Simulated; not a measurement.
# 1T-HgI2 monolayer in a perpendicular field, part 2 of 2

Wanted: the out-of-plane response of the 1T-HgI2 monolayer. A positive field points along +c.

Plane-wave DFT, PBE-D3(BJ), built-in PAW.

So far. Step 2 (Relaxation): The lattice constant a goes from 3.708 to 4.285 Å.

**3. Single point, field 0**

A sawtooth potential applies the field, turning back in the middle of the vacuum. With the dipole correction the typed value is the field outside the slab. The induced dipole is small, so the SCF threshold is tight.

The cell differs from the one that the last finished run ended in (c 37.371 → 21.521 Å).

input.yaml

```yaml
crystal:
  lattice:
    - [4.2850840619, 0.0, 0.0]
    - [-2.142542031, 3.710991655, 0.0]
    - [0.0, 0.0, 21.5211649653]
  atoms:
    - { symbol: I, position: [0.6666666667, 0.3333333333, 0.4181929749] }
    - { symbol: Hg, position: [0.0, 0.0, 0.5] }
    - { symbol: I, position: [0.3333333333, 0.6666666667, 0.5818070251] }
kpoints:
  mp_grid: { grid: [18, 18, 1] }
  band_path:
    path: [[0, 0, 0], [0.5, 0, 0], [0.33333333, 0.33333333, 0], [0, 0, 0]]
    npoints: 16
hamiltonian:
  xc: pbe
  dispersion: d3bj
scf:
  occupations: { method: fermi_dirac, width: 0.02585 }
  convergence: { dr2_threshold: 1.0e-10 }
efield:
  axis: 3
  dipole_correction: true
  ramp_position: 0.97
  ramp_width: 0.06
  amplitude: 0
output:
  dos: { projected: true, e_range: [-6, 5] }
  write_potential: true
  write_density: true
  volumetric_format: npy
  elf: true
```

On the command line:

```console
$ dft run input.yaml --threads 2 --pin off --max-ram 3072MiB --backend cpu --events-out ev --progress --plain --runs-dir out
```

Numbers of over 12 decimals in the logs are rounded to 6 here.

What it wrote:

```text
[...]
Crystal: 3 atoms, lattice volume = 342.228 Å³
Basis set: ecut = 420 eV, 6653 PW (Γ)
Bands: 33, of which v1, the nominal top of the filled ones, is band 27 counted from 1 (26 counted from 0)
Symmetry: 6 space group operations
k-points: 37 of 324 (time reversal used)
[...]
SCF iter   1: F=—  HF=-28840.692734 eV  |F-HF|=—  |Δ(HF+E_count)|=         —  Δρ=7.17e-4  dr2=6.01e-3  ethr=1.77e-3  p=0.000 e·Å  D=4.92e-15 V/Å  ΔV_dip=-0.00 eV  dr2_dipole=8.59e-11  V_vac-E_F(+/−)=5.34/5.34 eV  ⟨swp⟩=13.4  Hψ=7262  notcnv=0  defer=7
efield: sawtooth ramp at fractional position 0.9700 (set: `efield.ramp_position`, or a place that a band, a saddle search or an elastic batch's reference lends), width 0.0600; the density the first Hamiltonian is built on has a dipole p = 0.000 e·Å; the dipole correction subtracts the counter field D = 4.92e-15 V/Å, which shifts the + side's vacuum level by -0.00 eV against the − side's; the planar-averaged density in the ramp window peaks in size at 1.1e-5 e/Å³
[...]
SCF iter   2: F=—  HF=-28840.693187 eV  |F-HF|=—  |Δ(HF+E_count)|=   4.53e-4  Δρ=3.82e-4  dr2=8.52e-4  ethr=1.11e-5  p=-0.000 e·Å  D=-2.66e-6 V/Å  ΔV_dip=0.00 eV  dr2_dipole=7.41e-12  V_vac-E_F(+/−)=5.38/5.38 eV  ⟨swp⟩=3.4  Hψ=2431  notcnv=0  defer=53
[...]
SCF iter  10: F=-28840.693250 eV  HF=-28840.693250 eV  |F-HF|=1.46e-11  |Δ(HF+E_count)|=  1.49e-10  Δρ=6.56e-8  dr2=1.85e-11  ethr=1.00e-12  p=-0.000 e·Å  D=-5.92e-9 V/Å  ΔV_dip=0.00 eV  dr2_dipole=3.08e-14  V_vac-E_F(+/−)=5.37/5.37 eV  ⟨swp⟩=10.8  Hψ=4464  notcnv=0
SCF 1 converged in 10 iterations: F = -28840.693250 eV  dr2 = 1.85e-11
[...]
NSCF: frozen V_eff on 49 k-points
efield: sawtooth ramp at fractional position 0.9700 (kept from the solve that this one continues, or follows in the run), width 0.0600; the density the first Hamiltonian is built on has a dipole p = -0.000 e·Å; the dipole correction subtracts the counter field D = -5.92e-9 V/Å, which shifts the + side's vacuum level by +0.00 eV against the − side's; the planar-averaged density in the ramp window peaks in size at 9.2e-6 e/Å³
[...]
SCF converged after 10 iterations
Free energy (F): -28840.693250 eV
[...]
Internal energy: -28840.693250 eV  (E = F + TS)
E sigma→0 (E₀):  -28840.693250 eV
Fermi energy:    -1.327944 eV
Dipole field:    D = -0.000000 V/Å  (p = -0.000000 e·Å, saw-weighted, corrected)
Work function:   Φ+ = 5.3689 eV   Φ− = 5.3689 eV
Levels:          The Fermi level and band energies are counted from a zero that moves with the ramp; work functions are not
[...]
--- Band table (eV; the first three rows and the last of 37) ---
  k-point 0: bands = [... 23 lower, -2.5615, -2.5615, -2.0143, -2.0143, -0.1929, 2.3372, 3.6457, 3.6564, ... 2 higher]
  k-point 1: bands = [... 23 lower, -2.6858, -2.5912, -2.1201, -2.0247, -0.1071, 2.4715, 3.5856, 3.6808, ... 2 higher]
  k-point 2: bands = [... 23 lower, -2.9818, -2.6770, -2.3906, -2.0519, 0.0676, 2.7842, 3.4372, 3.7519, ... 2 higher]
  k-point 36: bands = [... 23 lower, -4.3382, -4.2008, -2.6571, -2.6571, -0.1241, 3.8419, 3.8419, 5.3141, ... 2 higher]
```

The job ended after 9.9 s (2 threads of AMD EPYC 9R45, shared host; peak memory 0.86 GiB).

The column dr2 measures how far the density is from self-consistency, as an energy; F and HF (Harris–Foulkes) agree once it is small.

Numbers from this step:

* gap on the k-mesh: 1.356 eV
* dipole along the normal: -3.52e-7 e·Å
* gap along the path: 1.356 eV
* smallest direct gap along the path: 1.579 eV
* ionisation energy, upper face: 6.055 eV
* electron affinity, upper face: 4.699 eV
* gap, the smaller of path and mesh: 1.356 eV

Running mean over a fixed 2.5 Å (it still follows the layers) of the planar mean; the ramp of the sawtooth is left out. The electron's electrostatic potential energy less the Fermi level by z:

```tsv
z (Å)	electron's electrostatic potential energy less the Fermi level (eV)
3.0	5.37
3.5	5.37
4.0	5.37
4.5	5.37
5.0	5.37
5.5	5.36
6.0	5.33
6.5	5.19
7.0	4.60
7.5	3.44
8.0	2.24
8.5	0.892
9.0	-0.519
9.5	-2.05
10.0	-2.96
10.5	-3.28
11.0	-3.29
11.5	-2.98
12.0	-2.10
12.5	-0.588
13.0	0.835
13.5	2.19
14.0	3.39
14.5	4.56
15.0	5.17
15.5	5.32
16.0	5.36
16.5	5.37
17.0	5.37
17.5	5.37
18.0	5.37
18.5	5.37
```

The density of states has structure finer than the step of the table below, so its rows give means over 0.25 eV, whole bins alone (the curve runs from -6 to 2.66 eV). Peaks (eV: height): -4.950: 12.4, -2.420: 14.1, -1.310: 8.58, -1.090: 13.4, -0.930: 5.58, 1.200: 9.39, 1.500: 4.95.

Density of states against energy, zero at the Fermi level of the run, which the smearing sets inside the gap; means over each step:

energy (eV), density of states (states/eV a cell) and a bar:
```
    -5.25        0.0 
    -5.00        4.1 ##################
    -4.75        2.9 #############
    -4.50        1.1 #####
    -4.25        0.0 
    -4.00        0.0 
    -3.75        0.1 #
    -3.50        1.7 #######
    -3.25        2.4 ##########
    -3.00        1.6 #######
    -2.75        2.4 ##########
    -2.50        5.0 ######################
    -2.25        4.0 #################
    -2.00        2.8 ############
    -1.75        3.0 #############
    -1.50        3.0 #############
    -1.25        6.9 ##############################
    -1.00        5.6 ########################
    -0.75        1.7 ########
    -0.50        0.0 
    -0.25        0.0 
     0.00        0.0 
     0.25        0.0 
     0.50        0.0 
     0.75        0.9 ####
     1.00        1.8 ########
     1.25        3.4 ###############
     1.50        2.1 #########
     1.75        0.0
```

Projected DOS per atom over height of the atomic layer and energy from the Fermi level. Layers: I Hg I from below.

Ten even steps from '0' (0.00 states/eV) to '9' (2.90 states/eV), each cell a mean:
```
000
000
010
242
121
000
000
000
202
919
505
505
707
404
303
202
000
000
131
252
000
000
```
Columns: height of the atomic layer (Å) from 9 to 12.5; rows upwards: energy from the Fermi level (eV) from -5.96 to 2.59.

Electronic bands along the path, in eV, zero at the Fermi level of the run, which the smearing sets inside the gap:

```tsv
point	band 24	band 25	band 26	band 27	band 28	band 29	band 30	band 31
Γ	-1.23	-1.23	-0.69	-0.69	1.14	3.67	4.97	4.98
halfway	-2.02	-1.72	-1.42	-0.82	1.39	4.26	5.33	5.47
M	-2.42	-2.18	-1.16	-0.91	0.67	4.19	5.32	5.78
halfway	-2.63	-2.46	-1.29	-1.18	1.03	4.83	5.40	5.74
K	-3.01	-2.87	-1.33	-1.33	1.20	5.17	5.17	6.64
halfway	-2.47	-1.80	-1.27	-1.13	1.46	4.86	4.97	5.58
Γ	-1.23	-1.23	-0.69	-0.69	1.14	3.67	4.97	4.98
```

Valence density in the ca plane at fractional y = 0.000, with atoms of Hg within 0.2 Å of it. It is the smooth field of the valence electrons, not physical close to the nuclei.

Values in units of 1e0 e/Å³, 6 rows by 16 columns, each cell a mean:
```
0.0 0.0 0.0 0.0 0.0 0.0 0.0 0.1 3.8 5.5 0.2 0.0 0.0 0.0 0.0 0.0
0.0 0.0 0.0 0.0 0.0 0.0 0.1 0.1 0.3 0.4 0.2 0.1 0.0 0.0 0.0 0.0
0.0 0.0 0.0 0.0 0.0 0.0 0.1 0.3 0.1 0.1 0.2 0.2 0.0 0.0 0.0 0.0
0.0 0.0 0.0 0.0 0.0 0.0 0.1 0.2 0.1 0.1 0.2 0.2 0.0 0.0 0.0 0.0
0.0 0.0 0.0 0.0 0.0 0.0 0.0 0.1 0.7 1.0 0.1 0.1 0.0 0.0 0.0 0.0
0.0 0.0 0.0 0.0 0.0 0.0 0.0 0.1 5.3 7.7 0.2 0.0 0.0 0.0 0.0 0.0
```
Columns run along c (16.0 Å, from fractional 0.09 to 0.83 of the cell), rows up along a (4.3 Å). Atoms in or near the plane, at fractional coordinates: Hg at (0.50, 0.00).

ELF in the ca plane at fractional y = 0.000, with atoms of Hg within 0.2 Å of it. It is the smooth field of the valence electrons, not physical close to the nuclei.

Ten even steps from '0' (0.00) to '9' (0.76), each cell a mean:
```
00000000000000000000124677642100000000000000
00000000000000000011123566532111000000000000
00000000000000012355432333323455321000000000
00000000000000135789874222236898753100000000
00000000000000247999996211268999974200000000
00000000000001247999997311379999975210000000
00000000000000136899985211258999864100000000
00000000000000023577752222224677632000000000
00000000000000001223222455422232210000000000
00000000000000000000124677642100000000000000
00000000000000000000125688653100000000000000
```
Columns run along c (16.0 Å, from fractional 0.09 to 0.83 of the cell), rows up along a (4.3 Å). Atoms in or near the plane, at fractional coordinates: Hg at (0.50, 0.00).

Electrostatic potential energy in the ca plane at fractional y = 0.000, with atoms of Hg within 0.2 Å of it. With pseudopotentials it is smooth inside the atoms' cores, unlike the true potential.

Values in eV, 6 rows by 16 columns, each cell a mean:
```
  4   4   4   4   4   4   4   1 -24 -29  -1   3   4   4   4   4
  4   4   4   4   4   4   3   1  -4  -6   1   2   4   4   4   4
  4   4   4   4   4   4   1  -2   1   2  -2   0   4   4   4   4
  4   4   4   4   4   4   1  -1   1   1  -1   1   4   4   4   4
  4   4   4   4   4   4   3   1  -9 -12   1   3   4   4   4   4
  4   4   4   4   4   4   4   1 -26 -31  -2   3   4   4   4   4
```
Columns run along c (16.0 Å, from fractional 0.09 to 0.83 of the cell; values clipped at the 3rd and 97th percentile), rows up along a (4.3 Å). Atoms in or near the plane, at fractional coordinates: Hg at (0.50, 0.00).

The gap is 1.36 eV, with the valence edge 6.06 eV and the conduction edge 4.70 eV under the upper vacuum level. Spin-orbit coupling, left out in this run, matters for the bands of elements this heavy.

**4. Single point, field 0.1 V/Å**

Changes to input.yaml since step 3:

```diff
@@ -25,5 +25,4 @@
   ramp_width: 0.06
-  amplitude: 0
+  amplitude: 0.1
 output:
-  dos: { projected: true, e_range: [-6, 5] }
   write_potential: true
@@ -31,2 +30 @@
   volumetric_format: npy
-  elf: true
```

What it wrote:

```text
[...]
Crystal: 3 atoms, lattice volume = 342.228 Å³
Basis set: ecut = 420 eV, 6653 PW (Γ)
Bands: 33, of which v1, the nominal top of the filled ones, is band 27 counted from 1 (26 counted from 0)
Symmetry: 6 space group operations
k-points: 37 of 324 (time reversal used)
[...]
k-point 0: bands = [... 23 lower, -2.5624, -2.5624, -2.0144, -2.0144, -0.1936, 2.3360, 3.3803, 3.8853, ... 2 higher]
  k-point 1: bands = [... 23 lower, -2.6866, -2.5921, -2.1202, -2.0248, -0.1078, 2.4701, 3.3816, 3.8255, ... 2 higher]
  k-point 2: bands = [... 23 lower, -2.9822, -2.6778, -2.3908, -2.0521, 0.0669, 2.7814, 3.3524, 3.7379, ... 2 higher]
  k-point 36: bands = [... 23 lower, -4.3366, -4.2012, -2.6641, -2.6508, -0.1246, 3.8350, 3.8461, 5.3101, ... 2 higher]
[key lines of the parts left out:]
SCF converged after 11 iterations
Free energy (F): -28840.695728 eV
Fermi energy:    -1.328277 eV
Dipole field:    D = 0.026208 V/Å  (p = 0.049567 e·Å, saw-weighted, corrected)
```

Run time: 9.4 s. Hardware: 2 threads; peak memory 0.83 GiB; 19 s of CPU time.

The dipole is 0.0496 e·Å, and the gap 1.356 eV.

**5. Single point, field -0.1 V/Å**

Changes to input.yaml since step 4:

```diff
@@ -25,3 +25,3 @@
   ramp_width: 0.06
-  amplitude: 0.1
+  amplitude: -0.1
 output:
```

What it wrote:

```text
[...]
Crystal: 3 atoms, lattice volume = 342.228 Å³
Basis set: ecut = 420 eV, 6653 PW (Γ)
Bands: 33, of which v1, the nominal top of the filled ones, is band 27 counted from 1 (26 counted from 0)
Symmetry: 6 space group operations
k-points: 37 of 324 (time reversal used)
[...]
k-point 0: bands = [... 23 lower, -2.5624, -2.5624, -2.0144, -2.0144, -0.1936, 2.3360, 3.3803, 3.8853, ... 2 higher]
  k-point 1: bands = [... 23 lower, -2.6866, -2.5921, -2.1202, -2.0248, -0.1078, 2.4701, 3.3816, 3.8255, ... 2 higher]
  k-point 2: bands = [... 23 lower, -2.9822, -2.6778, -2.3908, -2.0521, 0.0669, 2.7814, 3.3524, 3.7379, ... 2 higher]
  k-point 36: bands = [... 23 lower, -4.3366, -4.2012, -2.6641, -2.6508, -0.1246, 3.8350, 3.8461, 5.3101, ... 2 higher]
[key lines of the parts left out:]
SCF converged after 11 iterations
Free energy (F): -28840.695728 eV
Fermi energy:    -1.328277 eV
Dipole field:    D = -0.026208 V/Å  (p = -0.049567 e·Å, saw-weighted, corrected)
```

Wall time 9.4 s (2 threads); peak memory 0.83 GiB; 19 s of CPU time.

The dipole is -0.0496 e·Å, and the gap 1.356 eV.

**6. Response, atoms held**

This step: plane-wave DFT, PBE-D3(BJ), built-in PAW; response to a field along the normal, atoms held.

The dipoles give the slope, and the difference of two potentials shows where the field is screened.

This step gave:

```
equivalent conductor thickness p/(ε₀AE) : 5.640 Å
distance between the outer atoms        : 3.521 Å
```

Dipole of the cell against applied field:

```tsv
applied field (V/Å)	dipole of the cell (e·Å)
-0.1000	-0.0496
0.0000	-3.5e-7
0.1000	0.0496
```

Local field over the applied field, running mean. From the potentials at -0.1 and 0.1 V/Å; running mean over 2.5 Å. Local field over applied field against z:

```tsv
z (Å)	local field over applied field
4.04	0.999
4.33	0.999
4.78	0.997
5.08	0.994
5.53	0.984
5.83	0.971
6.28	0.930
6.58	0.882
6.87	0.813
7.32	0.679
7.62	0.578
8.07	0.420
8.37	0.319
8.82	0.193
9.12	0.136
9.42	0.104
9.86	0.0873
10.16	0.0851
10.61	0.0852
10.91	0.0852
11.36	0.0851
11.66	0.0873
12.11	0.104
12.40	0.136
12.70	0.193
13.15	0.319
13.45	0.420
13.90	0.578
14.20	0.679
14.65	0.813
14.95	0.882
15.24	0.930
15.69	0.971
15.99	0.984
16.44	0.994
16.74	0.997
17.19	0.999
17.49	0.999
```

Electrons, planar mean, per unit field. Table of induced electron density by z:

z (Å), induced electron density (e/Å³ per V/Å) and a bar from the least value:
```
     4.04    0.00000 ###############
     4.33    0.00000 ###############
     4.78    0.00001 ###############
     5.08    0.00003 ###############
     5.53    0.00007 ###############
     5.83    0.00014 ################
     6.28    0.00035 #################
     6.58    0.00062 ##################
     6.87    0.00108 ####################
     7.32    0.00220 ##########################
     7.62    0.00304 ##############################
     8.07    0.00312 ##############################
     8.37    0.00192 ########################
     8.82    0.00134 #####################
     9.12    0.00049 #################
     9.42    0.00010 ################
     9.86   -0.00055 ############
    10.16   -0.00072 ############
    10.61   -0.00042 #############
    10.91    0.00042 #################
    11.36    0.00072 ##################
    11.66    0.00055 ##################
    12.11   -0.00010 ##############
    12.40   -0.00049 #############
    12.70   -0.00134 #########
    13.15   -0.00192 ######
    13.45   -0.00312 
    13.90   -0.00304 
    14.20   -0.00220 ####
    14.65   -0.00108 ##########
    14.95   -0.00062 ############
    15.24   -0.00035 #############
    15.69   -0.00014 ##############
    15.99   -0.00007 ###############
    16.44   -0.00003 ###############
    16.74   -0.00001 ###############
    17.19    0.00000 ###############
    17.49    0.00000 ###############
```

The smaller of the gaps on the path and on the k-mesh, counted as 0 under 0.03 eV. The gap stays at 1.36 eV for applied field from -0.1 to 0.1 V/Å.

By hand: between -0.1 and 0.1 V/Å the dipole changes by 0.09913 e·Å, a slope of 0.4957 e·Å²/V. A perfect conductor of thickness t has p = ε₀AEt, so t = 180.95 × 0.4957 / 15.902 = 5.64 Å (e/ε₀ = 180.95 V·Å, A in Å²).

The induced dipole is that of a conductor 5.64 Å thick.

**7. What came out**

| Property | Result |
| --- | --- |
| gap without field | 1.36 eV |
| ionisation energy, upper face | 6.06 eV |
| electron affinity, upper face | 4.70 eV |
| equivalent conductor thickness, atoms held | 5.64 Å |

What this shows: The induced dipole equals that of a perfect conductor 5.64 Å thick, while the outer atoms lie 3.52 Å apart; an out-of-plane ε follows only once a thickness t is chosen, by 1 − 1/ε = 5.64 Å / t. The gap stays within 0.01 eV of 1.36 eV over the fields run, up to 0.1 V/Å in size. Semilocal functionals give gaps that are too small, and excitons are not included. Spin-orbit coupling is left out, which matters for the bands of elements this heavy.

[Logs are printed without paths, hosts, clocks, repeated set-up lines and the standing remarks that a program may print on its own settings, such as how far it seeks lower states.]

[Hosts, paths, dates, database ids (printed as entryN), source tags and the programs' standing remarks are cut or masked in the printed files.]

[Maps of the electrostatic potential energy from the program leave out the sawtooth potential of an applied field or a dipole correction, so their vacuum need not be flat; planar profiles and work functions include it.]
